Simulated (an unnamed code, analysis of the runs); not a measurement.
# From contact to tunnelling in a linear Pd-S chain

How fast does the current decay across a gap in a linear Pd-S chain?

Calculated with the unnamed code; DFT PBE, plane waves, PAW; relaxation of a chain's period, in the first sound run; inputs show where later runs differ.

Report form: the programs' logs are mostly left out.

**1. Starting point**

The cell holds 2 atoms: 1 Pd and 1 S. Cell: a = 7.500 Å, b = 7.500 Å, c = 4.734 Å, α = 90.0°, β = 90.0°, γ = 90.0°. Vacuum lies along a and b. The structure's axis is c.

**2. Relaxing the period**

Band widths follow the bond lengths, so the chain is relaxed first. The atoms and the third cell vector are free; the box across stays fixed as vacuum. Moments are seeded so that a magnetic state can form if it lies lower. A Fermi-Dirac smearing is set since the result may be a metal. The pressure printed is a third of the stress's trace over the whole box, vacuum included; only the stress along the axis is relaxed.

input.yaml

```yaml
crystal:
  lattice:
    - [7.5, 0.0, 0.0]
    - [0.0, 7.5, 0.0]
    - [0.0, 0.0, 4.7336]
  atoms:
    - { symbol: Pd, position: [0.5, 0.5, 0.0], spin: 0.6 }
    - { symbol: S, position: [0.5, 0.5, 0.5] }
magnetization:
  spin_polarized: true
kpoints:
  mp_grid: { grid: [1, 1, 17] }
scf:
  occupations: { method: fermi_dirac, width: 0.05 }
hamiltonian:
  xc: pbe
relax:
  cell: { fix: [a, b, alpha, beta, gamma] }
  max_steps: 60
```

Launch:

```
> dft run input.yaml --threads 4 --pin off --max-ram 8192MiB --backend cpu --events-out ev --progress --plain --runs-dir out
```

The job ended after 6.3 s (4 threads of Intel Xeon Platinum 8488C (Sapphire Rapids), shared host; peak memory 0.6 GiB; 22 s of CPU time).

The steps of the relaxation:

```csv
step,energy less that of the first step (eV),largest force component (eV/Å),pressure (GPa),volume (Å³)
1,0.0000,0.0000,-1.98,266.26
2,-0.4100,0.0000,-1.31,253.28
3,-0.5733,0.0000,0.11,240.30
4,-0.5742,0.0000,-0.03,241.24
5*,-0.5724,0.0000,-0.03,241.24
```

Relaxation steps marked * repeat the geometry before them on a plane-wave basis chosen anew for their cell, so energy and pressure can jump there.

The run keeps the 16 symmetry operations that it works with, so distortions that break them were not tested.

```csv
cell as run,before,after,change
c (Å),4.734,4.289,-9.4 %
```

The relaxed structure:

```cif
data_structure
_symmetry_space_group_name_H-M 'P 1'
_symmetry_Int_Tables_number 1
_cell_length_a 7.5000
_cell_length_b 7.5000
_cell_length_c 4.2888
_cell_angle_alpha 90.000
_cell_angle_beta 90.000
_cell_angle_gamma 90.000
_cell_volume 241.24
loop_
_atom_site_label
_atom_site_type_symbol
_atom_site_fract_x
_atom_site_fract_y
_atom_site_fract_z
_atom_site_occupancy
Pd1 Pd 0.50000 0.50000 0.00000 1
S2 S 0.50000 0.50000 0.50000 1
```

Numbers from this step:

```yaml
energy_at_zero_smearing: -7873.5164 eV
cell_length_along_the_wire: 4.289 Å
```

The cell's length comes to 4.289 Å with no moment.

**3. The perfect wire**

This step: DFT PBE, plane waves, PAW; channels and complex bands of a perfect chain (unnamed code).

At the relaxed period the Bloch states of the perfect chain are found at each energy: those that move forward count the open channels, and those that decay describe how a disturbance dies away inside the wire itself. An energy step of 0.035 eV is under the 0.039 eV that the program asks for its thermal average at 300 K.

input.yaml

```yaml
crystal:
  lattice:
    - [7.5, 0.0, 0.0]
    - [0.0, 7.5, 0.0]
    - [0.0, 0.0, 4.2887640166]
  atoms:
    - { symbol: Pd, position: [0.5, 0.5, 0.0] }
    - { symbol: S, position: [0.5, 0.5, 0.5] }
kpoints:
  mp_grid: { grid: [1, 1, 19] }
scf:
  occupations: { method: fermi_dirac, width: 0.05 }
hamiltonian:
  xc: pbe
output:
  transmission:
    e_range: [-2, 2]
    de: 0.035
    kmesh: [1, 1]
    reduced_basis: true
    leads: [[0, 0]]
```

The job ended after 7.1 s (4 threads; peak memory 0.55 GiB; 25 s of CPU time).

This step gave:

- energy at zero smearing: -7873.5031 eV
- channels at the energy nearest the Fermi level, one spin: 2
- conductance of the lead as this run defines it: 2.247 G₀
- band gap: 0 eV

Table of open channels of the lead, one spin by energy, zero at the Fermi level:

energy (eV), open channels of the lead, one spin and a bar:
```
    -2.00       0.00 
    -1.90       0.00 
    -1.79       0.00 
    -1.69       1.00 ######
    -1.58       3.00 ##################
    -1.48       3.00 ##################
    -1.37       3.00 ##################
    -1.23       5.00 ##############################
    -1.12       3.00 ##################
    -1.02       3.00 ##################
    -0.92       3.00 ##################
    -0.81       3.00 ##################
    -0.70       3.00 ##################
    -0.60       3.00 ##################
    -0.49       3.00 ##################
    -0.39       3.00 ##################
    -0.28       3.00 ##################
    -0.18       3.00 ##################
    -0.07       3.00 ##################
    -0.01       2.00 ############
     0.07       2.00 ############
     0.17       2.00 ############
     0.28       2.00 ############
     0.38       2.00 ############
     0.48       2.00 ############
     0.59       2.00 ############
     0.69       2.00 ############
     0.80       2.00 ############
     0.91       2.00 ############
     1.01       2.00 ############
     1.11       0.00 
     1.22       0.00 
     1.36       0.00 
     1.47       0.00 
     1.57       0.00 
     1.68       0.00 
     1.78       0.00 
     1.89       0.00 
     1.99       0.00
```

The slowest values at each energy, most degenerate partners merged, listed up to 1.5 1/Å. Im kz of the slowest decaying states against energy, zero at the Fermi level:

```csv
energy (eV),decay 1 (Å⁻¹),decay 2 (Å⁻¹),decay 3 (Å⁻¹),decay 4 (Å⁻¹)
-2.000,0.0219,0.0794,1.06,1.08
-1.790,0.0250,0.0651,0.999,1.01
-1.615,0.903,0.913,0.997,1.47
-1.405,0.709,0.719,0.958,1.45
-1.195,0.309,0.318,0.916,1.43
-0.985,0.771,0.774,0.870,1.41
-0.810,0.828,0.889,0.892,1.40
-0.600,0.773,0.974,0.976,1.37
-0.390,0.712,1.03,1.03,1.35
-0.215,0.656,1.07,1.07,1.33
-0.005,0.106,0.587,1.10,1.10
0.205,0.336,0.522,1.13,1.13
0.415,0.457,0.469,1.15,1.15
0.590,0.435,0.528,1.16,1.17
0.800,0.403,0.590,1.18,1.18
1.010,0.377,0.637,1.19,1.20
1.185,0.0780,0.359,0.667,1.17
1.395,0.145,0.340,0.696,1.15
1.605,0.185,0.323,0.718,1.12
1.815,0.213,0.307,0.736,1.09
```

By hand: the program gives 3.0946 × 10^14 S/m² over the cell's cross-section of 56.25 Å² = 5.625 × 10^-19 m², so one cell conducts 1.741 × 10^-4 S. Divided by G0 = 2e²/h = 7.748 × 10^-5 S this is 2.25 G0, a resistance of 5.74 kΩ.

At the computed energy nearest the Fermi level there are 2 channels a spin, and the thermal average gives 2.25 G₀.

**4. The open system, stretch of the bond -0.2 Å**

This step: DFT PBE, plane waves, PAW; transmission of a junction in a chain (unnamed code).

System of this step: linear Pd-S chain. The cell holds 12 atoms: 6 Pd and 6 S. Its edges and angles: a = 7.500 Å, b = 7.500 Å, c = 25.533 Å, α = 90.0°, β = 90.0°, γ = 90.0°. Vacuum lies along a and b. The structure's axis is c.

The cell is now read as a scatterer between two semi-infinite leads, named by two sites one period apart. The scattering states in its self-consistent potential are matched to the leads' states at each energy. One point across is taken, as for a wire in vacuum.

input.yaml

```yaml
crystal:
  lattice:
    - [7.5, 0.0, 0.0]
    - [0.0, 7.5, 0.0]
    - [0.0, 0.0, 25.5325840998]
  atoms:
    - { symbol: Pd, position: [0.5, 0.5, 0.0] }
    - { symbol: S, position: [0.5, 0.5, 0.083986094] }
    - { symbol: Pd, position: [0.5, 0.5, 0.167972188] }
    - { symbol: S, position: [0.5, 0.5, 0.251958282] }
    - { symbol: Pd, position: [0.5, 0.5, 0.335944376] }
    - { symbol: S, position: [0.5, 0.5, 0.41993047] }
    - { symbol: Pd, position: [0.5, 0.5, 0.496083436] }
    - { symbol: S, position: [0.5, 0.5, 0.58006953] }
    - { symbol: Pd, position: [0.5, 0.5, 0.664055624] }
    - { symbol: S, position: [0.5, 0.5, 0.748041718] }
    - { symbol: Pd, position: [0.5, 0.5, 0.832027812] }
    - { symbol: S, position: [0.5, 0.5, 0.916013906] }
kpoints:
  mp_grid: { grid: [1, 1, 5] }
scf:
  occupations: { method: fermi_dirac, width: 0.05 }
hamiltonian:
  xc: pbe
output:
  transmission:
    e_range: [-2, 2]
    de: 0.035
    kmesh: [1, 1]
    reduced_basis: true
    leads: [[10, 0]]
  dos: { projected: true, e_range: [-4, 3] }
  write_potential: true
  write_density: true
  volumetric_format: npy
```

Run time: 34 s. Hardware: 4 threads; peak memory 2 GiB.

Numbers from this step:

| Property | Result |
| --- | --- |
| energy at zero smearing | -47240.6488 eV |
| transmission at the energy nearest the Fermi level, one spin | 1.958 |
| step of the lead's Hamiltonian | 23.1 meV |
| conductance of the lead as this run defines it | 2.248 G₀ |
| conductance of the junction | 2.119 G₀ |

Table of transmission, one spin by energy, zero at the Fermi level:

energy (eV), transmission, one spin and a bar:
```
   -2.000       0.00 
   -1.790       0.00 
   -1.615       2.33 #########################
   -1.405       2.72 #############################
   -1.195       2.73 #############################
   -0.985       2.71 #############################
   -0.810       2.69 ############################
   -0.600       2.66 ############################
   -0.390       2.63 ############################
   -0.215       2.69 ############################
   -0.075       2.85 ##############################
   -0.005       1.96 #####################
    0.205       1.95 #####################
    0.415       1.92 ####################
    0.590       1.88 ####################
    0.800       1.80 ###################
    1.010       1.53 ################
    1.185       0.00 
    1.395       0.00 
    1.605       0.00 
    1.815       0.00
```

Open channels of the lead, one spin against energy, zero at the Fermi level:

energy (eV), open channels of the lead, one spin and a bar:
```
   -1.685       0.00 
   -1.615       3.00 ##############################
   -1.510       3.00 ##############################
   -1.405       3.00 ##############################
   -1.300       3.00 ##############################
   -1.195       3.00 ##############################
   -1.090       3.00 ##############################
   -0.985       3.00 ##############################
   -0.915       3.00 ##############################
   -0.810       3.00 ##############################
   -0.705       3.00 ##############################
   -0.600       3.00 ##############################
   -0.495       3.00 ##############################
   -0.390       3.00 ##############################
   -0.285       3.00 ##############################
   -0.215       3.00 ##############################
   -0.110       3.00 ##############################
   -0.005       2.00 ####################
    0.100       2.00 ####################
    0.205       2.00 ####################
    0.310       2.00 ####################
    0.415       2.00 ####################
    0.485       2.00 ####################
    0.590       2.00 ####################
    0.695       2.00 ####################
    0.800       2.00 ####################
    0.905       2.00 ####################
    1.010       2.00 ####################
    1.115       0.00
```

Projected DOS an atom over height of the atomic layer and energy from the Fermi level. Layers: Pd S Pd S Pd S Pd S Pd S Pd S (hydrogen named only where alone); broadened by a Gaussian of 0.15 eV, since few k-points sample the long cell.

Ten even steps from '0' (0.1 states/eV) to '9' (9.6 states/eV), each cell a mean:
```
000000000000
000101010000
010001000001
000000000001
000000000000
010100000100
111111111111
111101011101
000100000001
111110012010
818180119070
717171714181
010111810111
000000100000
000000000000
101010000010
101020001010
001020001010
100110002000
112110002121
212100001121
100000000010
```
Columns: height of the atomic layer (Å) from 0 to 23.4; rows upwards: energy from the Fermi level (eV) from -3.98 to 1.47.

By hand: the program gives 2.9187 × 10^14 S/m² over the cell's cross-section of 56.25 Å² = 5.625 × 10^-19 m², so one cell conducts 1.642 × 10^-4 S. Divided by G0 = 2e²/h = 7.748 × 10^-5 S this is 2.12 G0, a resistance of 6.09 kΩ.

The conductance is 2.12 G₀, with 2 channels a spin open in the lead. The lead alone conducts 2.25 G₀, not 2, since a band edge lies within the thermal window. The lead's Hamiltonian steps by 23.1 meV, which the program lets pass, though it counts in the error estimate. The largest term of the program's error estimate is 12 %.

**5. Transmission, stretch of the bond 0.3 Å**

The bond is now opened by 0.3 Å, the other bonds kept.

The cell differs from the one that the last finished run ended in (c 25.533 → 26.033 Å).

input.yaml, the sections that differ from step 4:

```yaml
crystal:
  lattice:
    - [7.5, 0.0, 0.0]
    - [0.0, 7.5, 0.0]
    - [0.0, 0.0, 26.0325840998]
  atoms:
    - { symbol: Pd, position: [0.5, 0.5, 0.0] }
    - { symbol: S, position: [0.5, 0.5, 0.082372998] }
    - { symbol: Pd, position: [0.5, 0.5, 0.164745997] }
    - { symbol: S, position: [0.5, 0.5, 0.247118995] }
    - { symbol: Pd, position: [0.5, 0.5, 0.329491994] }
    - { symbol: S, position: [0.5, 0.5, 0.411864992] }
    - { symbol: Pd, position: [0.5, 0.5, 0.50576201] }
    - { symbol: S, position: [0.5, 0.5, 0.588135008] }
    - { symbol: Pd, position: [0.5, 0.5, 0.670508006] }
    - { symbol: S, position: [0.5, 0.5, 0.752881005] }
    - { symbol: Pd, position: [0.5, 0.5, 0.835254003] }
    - { symbol: S, position: [0.5, 0.5, 0.917627002] }
# kpoints, scf, hamiltonian, output: as in step 4
```

It took 28 s on 4 threads; peak memory 2 GiB.

Numbers from this step:

```
energy at zero smearing                                      : -47240.6724 eV
transmission at the energy nearest the Fermi level, one spin : 1.852
step of the lead's Hamiltonian                               : 28.9 meV
conductance of the lead as this run defines it               : 2.144 G₀
conductance of the junction                                  : 1.977 G₀
```

Transmission, one spin against energy, zero at the Fermi level:

```csv
energy (eV),"transmission, one spin"
-2.00,0
-1.90,0
-1.79,0
-1.69,0.742
-1.58,1.84
-1.48,2.17
-1.37,2.29
-1.23,2.36
-1.12,2.38
-1.02,2.40
-0.92,2.42
-0.81,2.43
-0.70,2.45
-0.60,2.47
-0.49,2.50
-0.39,2.52
-0.28,2.55
-0.18,2.67
-0.07,2.80
-0.01,1.85
0.07,1.85
0.17,1.83
0.28,1.81
0.38,1.77
0.48,1.71
0.59,1.65
0.69,1.58
0.80,1.49
0.91,1.38
1.01,1.13
1.11,0
1.22,0
1.36,0
1.47,0
1.57,0
1.68,0
1.78,0
1.89,0
1.99,0
```

Projected DOS an atom over height of the atomic layer and energy from the Fermi level. Layers: Pd S Pd S Pd S Pd S Pd S Pd S (hydrogen named only where alone); broadened by a Gaussian of 0.15 eV, since few k-points sample the long cell.

Ten even steps from '_' (0.0 states/eV) to '@' (9.8 states/eV), each cell a mean:
```
________________________
__..__________________..
__..__..______..__..__..
______..__..__..__..____
________________________
....______......______..
........................
................__......
__..______......__..____
..__::......##____......
##__%%..%%..%%__++..@@..
%%..**..**....__@@..**..
....__..__..____::____..
________________________
____________..__..______
..__________--__..__..__
..__::__..__..______..__
..__..__..__..______..__
......__::......____::..
::__....::____..::......
::..::..::____..--..::..
..__..__________..__..__
```
Columns: height of the atomic layer (Å) from 0 to 23.9 (not evenly spaced); rows upwards: energy from the Fermi level (eV) from -3.98 to 1.47.

The conductance is 1.98 G₀, with 2 channels a spin open in the lead. The conductance is 0.93 times that of the last run that gave one. The lead's Hamiltonian steps by 28.9 meV, which the program calls too much for a lead. The largest term of the program's error estimate is 11 %.

**6. Conductance and thermopower from T(E)**

This step: Landauer integrals over the computed T(E), interpolated linearly between its energies (analysis of the runs above).

Conductance and thermopower are moments of T(E) over the thermal window; sliding the window along E stands for a gate that leaves T(E) rigid.

Numbers from this step:

| Quantity | Value |
| --- | --- |
| conductance at 300 K, interpolated from T(E) | 1.948 G₀ |
| thermopower at 300 K | 13.45 μV/K |
| Lorenz number over L0 | 1.105 |

T(E) held rigid; rough near sharp steps of T(E). Table of conductance at 300 K by shift of the leads' level:

```csv
shift of the leads' level (eV),conductance at 300 K (G₀)
-1.65,1.02
-1.55,1.91
-1.50,2.09
-1.40,2.26
-1.35,2.30
-1.25,2.35
-1.20,2.36
-1.10,2.39
-1.05,2.40
-0.95,2.41
-0.90,2.42
-0.80,2.43
-0.75,2.44
-0.65,2.46
-0.60,2.47
-0.50,2.49
-0.45,2.50
-0.35,2.53
-0.30,2.55
-0.20,2.64
-0.15,2.69
-0.05,2.25
0.00,1.95
0.10,1.85
0.15,1.84
0.25,1.81
0.30,1.80
0.40,1.76
0.45,1.73
0.55,1.67
0.60,1.64
0.70,1.57
0.75,1.53
0.85,1.44
0.90,1.37
1.00,1.05
1.05,0.623
1.15,0.0329
```

T(E) held rigid; rough near sharp steps of T(E). Thermopower at 300 K against shift of the leads' level:

shift of the leads' level (eV), thermopower at 300 K (μV/K) and a bar from the least value:
```
    -1.65        -77 
    -1.50        -10 ####
    -1.40         -3 #####
    -1.25         -1 #####
    -1.10         -1 #####
    -1.00          0 #####
    -0.85          0 #####
    -0.70         -1 #####
    -0.60         -1 #####
    -0.45         -1 #####
    -0.30         -2 #####
    -0.20         -3 #####
    -0.05         23 #######
     0.10          1 #####
     0.20          1 #####
     0.35          2 #####
     0.50          2 #####
     0.60          3 #####
     0.75          4 #####
     0.90          9 ######
     1.00         44 ########
     1.15        379 ##############################
```

The two levels move by half the bias each and T(E) is held rigid. Current from the zero-bias T(E) against bias:

```csv
bias (V),current from the zero-bias T(E) (μA)
0.000,0
0.100,15.4
0.200,32.1
0.300,49.5
0.400,66.9
0.500,84.1
0.600,101
0.700,118
0.800,134
0.900,151
1.000,167
1.100,183
1.200,199
1.300,215
1.400,231
1.500,246
1.600,262
1.700,277
1.800,292
1.900,306
2.000,320
```

By hand, Mott's formula: S = −(π²k²T/3e) d ln T/dE, and π²k²T/3e = 7.33 μV/K × eV at 300 K. The computed T is 2.80 at -0.075 eV and 1.85 at +0.065 eV, so d ln T/dE ≈ -2.97 per eV and S ≈ 21.8 μV/K, against 13.5 from the integrals. The two differ since ln T is not straight over the thermal window.

The thermopower is 13.5 μV/K. The Lorenz ratio is 1.11, where the Wiedemann-Franz law gives 1. Moving the level by up to 0.1 eV either way gives 1.2 to 23 μV/K.

**7. The open system, stretch of the bond 0.7 Å**

This step: DFT PBE, plane waves, PAW; transmission of a junction in a chain (unnamed code).

The bond is now opened by 0.7 Å, the other bonds kept.

The cell differs from the one that the last finished run ended in (c 26.033 → 26.433 Å).

input.yaml, the sections that differ from step 5:

```yaml
crystal:
  lattice:
    - [7.5, 0.0, 0.0]
    - [0.0, 7.5, 0.0]
    - [0.0, 0.0, 26.4325840998]
  atoms:
    - { symbol: Pd, position: [0.5, 0.5, 0.0] }
    - { symbol: S, position: [0.5, 0.5, 0.081126461] }
    - { symbol: Pd, position: [0.5, 0.5, 0.162252922] }
    - { symbol: S, position: [0.5, 0.5, 0.243379384] }
    - { symbol: Pd, position: [0.5, 0.5, 0.324505845] }
    - { symbol: S, position: [0.5, 0.5, 0.405632306] }
    - { symbol: Pd, position: [0.5, 0.5, 0.513241233] }
    - { symbol: S, position: [0.5, 0.5, 0.594367694] }
    - { symbol: Pd, position: [0.5, 0.5, 0.675494155] }
    - { symbol: S, position: [0.5, 0.5, 0.756620616] }
    - { symbol: Pd, position: [0.5, 0.5, 0.837747078] }
    - { symbol: S, position: [0.5, 0.5, 0.918873539] }
# kpoints, scf, hamiltonian, output: as in step 5
```

Run time: 33 s. Hardware: 4 threads; peak memory 2 GiB; 2 min of CPU time.

The conductance is 1.20 G₀, with 2 channels a spin open in the lead. The conductance is 0.61 times that of the last run that gave one. The lead's Hamiltonian steps by 59.7 meV, which the program calls too much for a lead. The largest term of the program's error estimate is 23 %.

[end of part 1 of 2]

[Logs are printed without paths, hosts, clocks, repeated set-up lines and the standing remarks that a program may print on its own settings, such as how far it seeks lower states.]

[Hosts, paths, dates, database ids (printed as entryN), source tags and the programs' standing remarks are cut or masked in the printed files.]
